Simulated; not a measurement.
## SnSe2 (P-3m1): bands and screening cutoff converge together

Aim: vary empty bands and screening cutoff apart and together in G0W0 on SnSe2 (P-3m1).

Calculated with an electronic-structure code; G0W0 on PBE, plane waves, PAW; PAW set soft_1.

## 1. Starting point

It takes space group P-3m1 (No. 164, trigonal). Conventional cell: a = 3.811 Å, b = 3.811 Å, c = 6.136 Å, α = 90.00°, β = 90.00°, γ = 120.00°. Nearest to Sn lie 6 Se at 2.72 Å. Nearest to Se lie 3 Sn at 2.72 Å. Farther neighbours and most contacts between anions are not listed.

Geometry: measured cell, ions relaxed with PBE. The runs that relaxed it are not among those shown.

## 2. 61 empty bands, screening to 50 eV

G0W0 replaces the xc potential by the self-energy, built once from these orbitals. Only a window of levels is corrected, while the sums run over the empty bands that the input names. This step takes PAW set soft_1 files.

Input file input.yaml:

```yaml
crystal:
  lattice:
    - [3.811, 0.0, 0.0]
    - [-1.9055, 3.3004228138, 0.0]
    - [0.0, 0.0, 6.136]
  atoms:
    - { symbol: Sn, position: [0.0, 0.0, 0.0] }
    - { symbol: Se, position: [0.3333333333, 0.6666666667, 0.2614399677] }
    - { symbol: Se, position: [0.6666666667, 0.3333333333, 0.7385600323] }
kpoints:
  mp_grid: { grid: [6, 6, 4] }
hamiltonian:
  xc: pbe
  pseudopotentials: { kind: paw, paw: { folder: soft_1 } }
scf:
  occupations: { method: fixed }
gw:
  n_empty_bands: 61
  ecut_chi: 50
  qp_bands: [v2, c2]
  qp_kpoints: band_edges
  screening: { model: contour_deformation }
```

The run is started by

```sh
$ dft run input.yaml --threads 2 --pin off --max-ram 92160MiB --backend cuda --events-out ev --progress --plain --runs-dir out --devices 1 --max-vram 13GiB
```

Numbers of over 12 decimals in the logs are rounded to 6 here.

Log:

```text
GPUs: using 1 of 1 available (devices: 1).
Engine: dft, x86_64-unknown-linux-gnu
Pseudopotentials: kind: paw
Pseudopotential: Sn, paw, valence charge 14, recommended cutoff 420 eV (normal), soft_1/Sn.paw
Pseudopotential: Se, paw, valence charge 16, recommended cutoff 420 eV (normal), soft_1/Se.paw
Functional definition: PBE
  parameter kappa = 0.804
  parameter beta = 0.066725
  exchange = pbe_x(kappa = kappa, mu = beta*pi^2/3)
  correlation = pbe_c(beta = beta)
device memory: the entry about to start is reckoned to put 0.9 GiB on a device that reports 56.1 GiB free (of which the cap on the GPU budget leaves the run 13.0 GiB)
GPU FFT provider: cuFFT
GPU libraries: cuBLAS 13.8.2, cuFFT 12.4.0, cuSOLVER 12.3.4
Crystal: 3 atoms, lattice volume = 77.178 Å³
Basis set: ecut = 420 eV, 1485 PW (Γ)
Bands: 28, of which v1, the nominal top of the filled ones, is band 23 counted from 1 (22 counted from 0)
Symmetry: 12 space group operations
Space group: P-3m1 (ITA 164), of the structure as read, at distance tolerance 4.3e-5 Å
k-points: 24 of 144
Non-local potential: Sn, projectors of the file, l = 0: 2, l = 1: 2, l = 2: 2, l = 3: 1
Non-local potential: Se, projectors of the file, l = 0: 2, l = 1: 2, l = 2: 3, l = 3: 1
PAW form: soft (Blöchl's): semilocal exchange-correlation on the pseudo side does not see the compensation charge
PAW one-centre angular grid: Sn, 590 points (default); XC on 64 Gauss nodes
PAW one-centre angular grid: Se, 590 points (default); XC on 64 Gauss nodes
Initial density: superposition of atomic densities (chi_scale 0.1, normalization cell, long waves kept (reshape's long-wave potential 0.10 eV rms))
Initial wavefunctions: pseudopotential atomic-orbital guess
GPU buffer pool allocated for 32805 grid points (all kernels)
GPU transforms: local potential and band sums: pruned to the plane-wave sphere, on 25×25×45
Functional: x = pbe(κ = 0.804, μ = 0.219515), c = pbe(β = 0.066725)
SCF iter   1: F=—  HF=-16963.819844 eV  |F-HF|=—  |Δ(HF+E_count)|=         —  Δρ=3.23e-2  dr2=1.66e0  ethr=3.10e-3  ⟨swp⟩=5.0  Hψ=2578  notcnv=0  defer=67
preconditioner: auto → Resta (q_TF=auto, 2.503 Å⁻¹)  ε∞=4.0  [insulator: Δε(μ)=0.558 eV  Ē_g=9.780 eV  n_scr=22 (ndim 8)  ℏωp=16.9 eV  f_vac=0.027  ε∞_Penn≈4.0]
SCF iter   2: F=—  HF=-16963.468601 eV  |F-HF|=—  |Δ(HF+E_count)|=   3.51e-1  Δρ=1.63e-2  dr2=2.35e-1  ethr=3.10e-3  ⟨swp⟩=2.0  Hψ=969  notcnv=0  defer=29
SCF iter   3: F=—  HF=-16963.418506 eV  |F-HF|=—  |Δ(HF+E_count)|=   5.01e-2  Δρ=5.34e-3  dr2=1.81e-2  ethr=5.11e-4  ⟨swp⟩=2.0  Hψ=809  notcnv=0  defer=67
SCF iter   4: F=—  HF=-16963.418566 eV  |F-HF|=—  |Δ(HF+E_count)|=   5.98e-5  Δρ=1.08e-3  dr2=1.38e-3  ethr=3.94e-5  ⟨swp⟩=2.0  Hψ=1246  notcnv=0  defer=69
SCF iter   5: F=—  HF=-16963.418715 eV  |F-HF|=—  |Δ(HF+E_count)|=   1.49e-4  Δρ=5.19e-4  dr2=2.09e-4  ethr=3.00e-6  ⟨swp⟩=2.0  Hψ=1251  notcnv=0  defer=69
SCF iter   6: F=—  HF=-16963.419029 eV  |F-HF|=—  |Δ(HF+E_count)|=   3.14e-4  Δρ=1.36e-4  dr2=1.78e-5  ethr=4.55e-7  ⟨swp⟩=3.0  Hψ=1251  notcnv=0  defer=69
SCF iter   7: F=—  HF=-16963.419063 eV  |F-HF|=—  |Δ(HF+E_count)|=   3.41e-5  Δρ=4.07e-5  dr2=1.22e-6  ethr=3.88e-8  ⟨swp⟩=2.2  Hψ=1048  notcnv=0  defer=30
SCF iter   8: F=-16963.419068 eV  HF=-16963.419068 eV  |F-HF|=1.94e-7  |Δ(HF+E_count)|=   4.23e-6  Δρ=7.68e-6  dr2=8.43e-8  ethr=2.17e-10  ⟨swp⟩=7.8  Hψ=3157  notcnv=0
SCF 1 converged in 8 iterations: F = -16963.419068 eV  dr2 = 8.43e-8
[...]
device memory: the entry about to start is reckoned to put 0.9 GiB (of the 1.0 GiB reckoned in all, the device holds 0.1 GiB already) on a device that reports 56.0 GiB free (of which the cap on the GPU budget leaves the run 12.9 GiB)
NSCF: frozen V_eff on 24 k-points, pencils in batches of 32, up to order 112
[...]
device memory: the entry about to start is reckoned to put 2.1 GiB on a device that reports 56.1 GiB free (of which the cap on the GPU budget leaves the run 13.0 GiB)
NSCF: frozen V_eff on 24 k-points, pencils in batches of 32, up to order 356
G₀W₀ screening: q 1/24
[... further progress lines ...]
SCF converged after 8 iterations
Free energy (F): -16963.419068 eV
Harris-Foulkes:  -16963.419068 eV  (|F-HF|=1.94e-7)
Internal energy: -16963.419068 eV  (E = F + TS)
E sigma→0 (E₀):  -16963.419068 eV
Fermi energy:    7.889192 eV
--- Per-component energies (eV) ---
  E_band       = -866.895779
  E_kinetic    = 390.072394
  E_local      = -6546.994536  (includes V_loc(G=0)·N_el)
  E_nonlocal   = -563.583126
  E_hartree    = 3408.579802
  E_xc         = -295.618973
  E_vxc        = -260.578555  (∫ρ·V_xc dr)
  E_paw        = -8631.685862  (= ΣΔE_a)
  E_vpaw       = -702.965635  (= ΣTr[D̂ρ^β])
  E_aug_tail   = -0.000477  (compensation charges beyond the density's cutoff)
  E_ewald      = -4724.188291
  E_smearing   = -0.000000  (= −TS)
  E_closure    = 0.000000  (closes the sum)
  Σ components = -16963.419068   (vs F -16963.419068, Δ=0.00e0)
--- Band table (eV; the first three rows and the last of 24) ---
  k-point 0: bands = [... 19 lower, 7.4043, 7.6111, 7.6111, 7.7880, 8.8794, 11.0728, 12.6065, 12.6065, ... 1 higher]
  k-point 1: bands = [... 19 lower, 7.3180, 7.3180, 7.7348, 7.7348, 9.8595, 11.0538, 12.4424, 12.4424, ... 1 higher]
  k-point 2: bands = [... 19 lower, 7.2669, 7.2669, 7.8248, 7.8248, 10.4989, 10.9428, 12.2884, 12.2884, ... 1 higher]
  k-point 23: bands = [... 19 lower, 3.7758, 4.2254, 7.5327, 7.5327, 10.1903, 12.2199, 12.2199, 13.7625, ... 1 higher]
--- G₀W₀: contour deformation, 7 samples at zero and on the imaginary axis and 2 off it, 144 q-points, 61 empty bands' worth ---
  eigenvalues of the whole cell's RPA ε∞ on this k-mesh (on a slab, of 1 + 4πα/V) = 11.0397, 14.6018, 14.6018; static W/v taken at q = 0 is 0.073584
  bands read: the sum over 84 bands ends inside a degenerate multiplet in 1 slot, whose members it reads at an even weight; the widest, k=23: bands 84 to 85 (counted from 1) at 1/2 each
  gw.qp_kpoints: band_edges: 19 of 24 stored k-points solved, in 1 pass; an edge of the gap read off the rows below is read off those points alone
    valence top: of the k-points left out ik 20 came nearest to being solved in a further pass, in band 23 (counted from 1, as in the quasiparticle table): it holds the edge there only if its correction is more favourable than any solved in that band by at least 0.512 eV; those differ by 0.150 eV
    conduction bottom: of the k-points left out ik 17 came nearest to being solved in a further pass, in band 24 (counted from 1, as in the quasiparticle table): it holds the edge there only if its correction is more favourable than any solved in that band by at least 0.698 eV; those differ by 0.216 eV
    ik  band        ε_KS         Σx   Σc(E_QP)       V_xc       Z   E_QP_lin       E_QP  E_QP is
     0    22      7.6111   -17.4925     2.1043   -15.4207  0.7283     7.6436     7.6437  root
     0    23      7.7880   -17.6626     2.1560   -15.5492  0.7367     7.8306     7.8307  root
     0    24      8.8794   -11.9369    -2.6562   -15.2112  0.7745     9.5051     9.4974  root
     0    25     11.0728    -8.1307    -3.6948   -12.2763  0.7763    11.5289    11.5236  root
     1    22      7.7348   -17.5248     2.0332   -15.5328  0.7330     7.7761     7.7761  root
     1    23      7.7348   -17.5248     2.0332   -15.5328  0.7330     7.7761     7.7761  root
     1    24      9.8595   -12.3035    -2.7904   -15.7335  0.7594    10.5112    10.4992  root
     1    25     11.0538    -8.4206    -3.6958   -12.5975  0.7747    11.5405    11.5349  root
     2    22      7.8248   -17.5792     1.9915   -15.6365  0.7350     7.8735     7.8736  root
     2    23      7.8248   -17.5792     1.9915   -15.6365  0.7350     7.8735     7.8736  root
     2    24     10.4989   -12.1991    -3.2016   -16.0953  0.7438    11.2061    11.1935  root
     2    25     10.9428    -8.4389    -3.6891   -12.6179  0.7781    11.4388    11.4326  root
     3    22      7.8506   -17.5409     2.1088   -15.4579  0.7365     7.8764     7.8764  root
     3    23      7.8876   -17.6227     2.0316   -15.6402  0.7359     7.9368     7.9369  root
[...]
21    25     14.1574    -9.6104    -4.5888   -14.8653  0.7009    14.8308    14.8235  root
    23    22      7.5327   -17.3922     2.1812   -15.1997  0.7283     7.5214     7.5214  root
    23    23      7.5327   -17.3922     2.1812   -15.1997  0.7283     7.5214     7.5214  root
    23    24     10.1903   -11.9121    -3.3074   -15.8864  0.7204    10.8747    10.8571  root
    23    25     12.2199    -7.9741    -3.8423   -12.2840  0.7770    12.6917    12.6875  root
```

Elapsed: 21 s, on 1 × NVIDIA H100 80GB HBM3 (shared by 6 runs) with 2 threads of AMD EPYC 7R13 (Zen 3), shared host; peak memory 1.1 GiB; 26 s of CPU time.

In the SCF lines HF is the Harris–Foulkes energy and dr2 the Hartree energy of the density residual, in eV; the loop may stop once dr2 is under the threshold and the program's other checks hold. Hψ counts applications of the Hamiltonian.

Numbers from this step:

- bands summed: 84
- RPA ε∞ on this mesh (eigenvalues): 11.04, 14.60, 14.60
- plane waves in the screening matrix: 67
- q-points in the mesh: 144
- G0W0 gap on the mesh: 1.144 eV
- k of the valence top: 0, 0.1667, 0
- k of the conduction bottom: 0, -0.5, -0.5
- starting gap on the mesh: 0.7024 eV
- Z at the valence top: 0.7359
- Z at the conduction bottom: 0.7575
- least direct G0W0 gap on the computed points: 1.667 eV

The gap on the mesh goes from 0.70 eV to 1.14 eV, a correction of +0.44 eV. Between the two edge states, bare exchange in place of the xc potential would open the gap by 4.85 eV, and correlation takes back 4.41 eV.

## 3. 321 empty bands, screening to 50 eV

Changes to input.yaml since step 2:

```diff
@@ -17,3 +17,3 @@
 gw:
-  n_empty_bands: 61
+  n_empty_bands: 321
   ecut_chi: 50
```

Log:

```text
GPUs: using 1 of 1 available (devices: 1).
[...]
GPU FFT provider: cuFFT
GPU libraries: cuBLAS 13.8.2, cuFFT 12.4.0, cuSOLVER 12.3.4
Crystal: 3 atoms, lattice volume = 77.178 Å³
Basis set: ecut = 420 eV, 1485 PW (Γ)
Bands: 28, of which v1, the nominal top of the filled ones, is band 23 counted from 1 (22 counted from 0)
Symmetry: 12 space group operations
[...]
k-points: 24 of 144
[...]
1    25     11.0538    -8.4206    -3.9646   -12.5975  0.7747    11.2670    11.2662  root
[...]
23    22      7.5327   -17.3922     1.9723   -15.1997  0.7287     7.3107     7.3125  root
    23    23      7.5327   -17.3922     1.9723   -15.1997  0.7287     7.3107     7.3125  root
    23    24     10.1903   -11.9121    -3.5683   -15.8864  0.7200    10.6023    10.5962  root
    23    25     12.2199    -7.9741    -4.1111   -12.2840  0.7740    12.4194    12.4187  root
[key lines of the parts left out:]
SCF converged after 8 iterations
Free energy (F): -16963.419068 eV
Fermi energy:    7.889192 eV
```

Run time: 32 s. Hardware: 1 × NVIDIA H100 80GB HBM3 (shared by 6 runs) with 2 threads; peak memory 1.4 GiB; 45 s of CPU time.

Numbers from this step:

```yaml
bands_summed: 344
rpa_eps_infinity_on_this_mesh_eigenvalues: 11.06, 14.68, 14.68
plane_waves_in_the_screening_matrix: 67
g0w0_gap_on_the_mesh: 1.112 eV
k_of_the_valence_top: 0, 0.1667, 0
k_of_the_conduction_bottom: 0, -0.5, -0.5
starting_gap_on_the_mesh: 0.7024 eV
least_direct_g0w0_gap_on_the_computed_points: 1.616 eV
```

Against the run with 6×6×4 mesh, 61 empty bands, screening to 50 eV, PAW set soft_1 files, the gap moves by −0.03 eV.

## 4. 175 empty bands, screening to 100 eV

Another rung: the empty bands reach about as high as the screening cutoff, so the two stay in balance.

Changes to input.yaml since step 3:

```diff
@@ -17,4 +17,4 @@
 gw:
-  n_empty_bands: 321
-  ecut_chi: 50
+  n_empty_bands: 175
+  ecut_chi: 100
   qp_bands: [v2, c2]
```

Log:

```text
GPUs: using 1 of 1 available (devices: 1).
[...]
GPU FFT provider: cuFFT
GPU libraries: cuBLAS 13.8.2, cuFFT 12.4.0, cuSOLVER 12.3.4
Crystal: 3 atoms, lattice volume = 77.178 Å³
Basis set: ecut = 420 eV, 1485 PW (Γ)
Bands: 28, of which v1, the nominal top of the filled ones, is band 23 counted from 1 (22 counted from 0)
Symmetry: 12 space group operations
[...]
k-points: 24 of 144
[...]
1    25     11.0538    -8.4206    -4.0092   -12.5975  0.7731    11.2222    11.2216  root
[...]
23    22      7.5327   -17.3922     1.8078   -15.1997  0.7223     7.1420     7.1481  root
    23    23      7.5327   -17.3922     1.8078   -15.1997  0.7223     7.1420     7.1481  root
    23    24     10.1903   -11.9121    -3.7297   -15.8864  0.7154    10.4366    10.4348  root
    23    25     12.2199    -7.9741    -4.1580   -12.2840  0.7718    12.3720    12.3717  root
[key lines of the parts left out:]
SCF converged after 8 iterations
Free energy (F): -16963.419068 eV
Fermi energy:    7.889192 eV
```

Run time: 35 s. Hardware: 1 × NVIDIA H100 80GB HBM3 (shared by 6 runs) with 2 threads; peak memory 1.3 GiB; 52 s of CPU time.

The G0W0 gap on the mesh is 1.159 eV.

## 5. 910 empty bands, screening to 100 eV

Changes to input.yaml since step 4:

```diff
@@ -17,3 +17,3 @@
 gw:
-  n_empty_bands: 175
+  n_empty_bands: 910
   ecut_chi: 100
```

Log:

```text
GPUs: using 1 of 1 available (devices: 1).
[...]
GPU FFT provider: cuFFT
GPU libraries: cuBLAS 13.8.2, cuFFT 12.4.0, cuSOLVER 12.3.4
Crystal: 3 atoms, lattice volume = 77.178 Å³
Basis set: ecut = 420 eV, 1485 PW (Γ)
Bands: 28, of which v1, the nominal top of the filled ones, is band 23 counted from 1 (22 counted from 0)
Symmetry: 12 space group operations
[...]
k-points: 24 of 144
[...]
1    25     11.0538    -8.4206    -4.1357   -12.5975  0.7731    11.0951    11.0951  root
[...]
23    22      7.5327   -17.3922     1.6969   -15.1997  0.7227     7.0271     7.0371  root
    23    23      7.5327   -17.3922     1.6969   -15.1997  0.7227     7.0271     7.0371  root
    23    24     10.1903   -11.9121    -3.8671   -15.8864  0.7149    10.2982    10.2974  root
    23    25     12.2199    -7.9741    -4.2767   -12.2840  0.7718    12.2531    12.2531  root
[key lines of the parts left out:]
SCF converged after 8 iterations
Free energy (F): -16963.419068 eV
Fermi energy:    7.889192 eV
```

It took 2.5 min on 1 × NVIDIA H100 80GB HBM3 (shared by 6 runs) with 2 threads; peak memory 2.7 GiB; 4.3 min of CPU time.

The G0W0 gap on the mesh is 1.151 eV.

## 6. 61 empty bands, screening to 150 eV

Changes to input.yaml since step 5:

```diff
@@ -17,4 +17,4 @@
 gw:
-  n_empty_bands: 910
-  ecut_chi: 100
+  n_empty_bands: 61
+  ecut_chi: 150
   qp_bands: [v2, c2]
```

Log:

```text
GPUs: using 1 of 1 available (devices: 1).
[...]
GPU FFT provider: cuFFT
GPU libraries: cuBLAS 13.8.2, cuFFT 12.4.0, cuSOLVER 12.3.4
Crystal: 3 atoms, lattice volume = 77.178 Å³
Basis set: ecut = 420 eV, 1485 PW (Γ)
Bands: 28, of which v1, the nominal top of the filled ones, is band 23 counted from 1 (22 counted from 0)
Symmetry: 12 space group operations
[...]
k-points: 24 of 144
[...]
1    25     11.0538    -8.4206    -3.6864   -12.5975  0.7736    11.5501    11.5443  root
[...]
23    22      7.5327   -17.3922     2.1233   -15.1997  0.7224     7.4634     7.4636  root
    23    23      7.5327   -17.3922     2.1233   -15.1997  0.7224     7.4634     7.4636  root
    23    24     10.1903   -11.9121    -3.3698   -15.8864  0.7153    10.8093    10.7947  root
    23    25     12.2199    -7.9741    -3.8375   -12.2840  0.7748    12.6967    12.6922  root
[key lines of the parts left out:]
SCF converged after 8 iterations
Free energy (F): -16963.419068 eV
Fermi energy:    7.889192 eV
```

Run time: 16 s. Hardware: 1 × NVIDIA H100 80GB HBM3 (shared by 6 runs) with 2 threads; peak memory 1.6 GiB.

The G0W0 gap on the mesh is 1.169 eV.

## 7. 321 empty bands, screening to 150 eV

Changes to input.yaml since step 6:

```diff
@@ -17,3 +17,3 @@
 gw:
-  n_empty_bands: 61
+  n_empty_bands: 321
   ecut_chi: 150
```

Log:

```text
GPUs: using 1 of 1 available (devices: 1).
[...]
GPU FFT provider: cuFFT
GPU libraries: cuBLAS 13.8.2, cuFFT 12.4.0, cuSOLVER 12.3.4
Crystal: 3 atoms, lattice volume = 77.178 Å³
Basis set: ecut = 420 eV, 1485 PW (Γ)
Bands: 28, of which v1, the nominal top of the filled ones, is band 23 counted from 1 (22 counted from 0)
Symmetry: 12 space group operations
[...]
k-points: 24 of 144
[...]
1    25     11.0538    -8.4206    -4.1407   -12.5975  0.7726    11.0900    11.0900  root
[...]
23    22      7.5327   -17.3922     1.6550   -15.1997  0.7216     6.9829     6.9952  root
    23    23      7.5327   -17.3922     1.6550   -15.1997  0.7216     6.9829     6.9952  root
    23    24     10.1903   -11.9121    -3.9034   -15.8864  0.7135    10.2616    10.2612  root
    23    25     12.2199    -7.9741    -4.2810   -12.2840  0.7711    12.2488    12.2488  root
[key lines of the parts left out:]
SCF converged after 8 iterations
Free energy (F): -16963.419068 eV
Fermi energy:    7.889192 eV
```

Wall time 61 s (1 × NVIDIA H100 80GB HBM3 (shared by 6 runs) with 2 threads); peak memory 1.8 GiB; 100 s of CPU time.

The G0W0 gap on the mesh is 1.168 eV.

[end of part 1 of 2]

[Paths, hosts, dates, memory and timing lines, banners, echoed tables and standing remarks are left out of the program output.]

[Logs are printed without paths, hosts, clocks, repeated set-up lines and the standing remarks that a program may print on its own settings, such as how far it seeks lower states.]

[Runs of the session that timed out or met a known fault of the program may be left out.]

[Cells called generated may have been cut or substituted from an entry of the Crystallography Open Database or the Materials Project.]

[Hosts, paths, dates, database ids (printed as entryN), source tags and the programs' standing remarks are cut or masked in the printed files.]
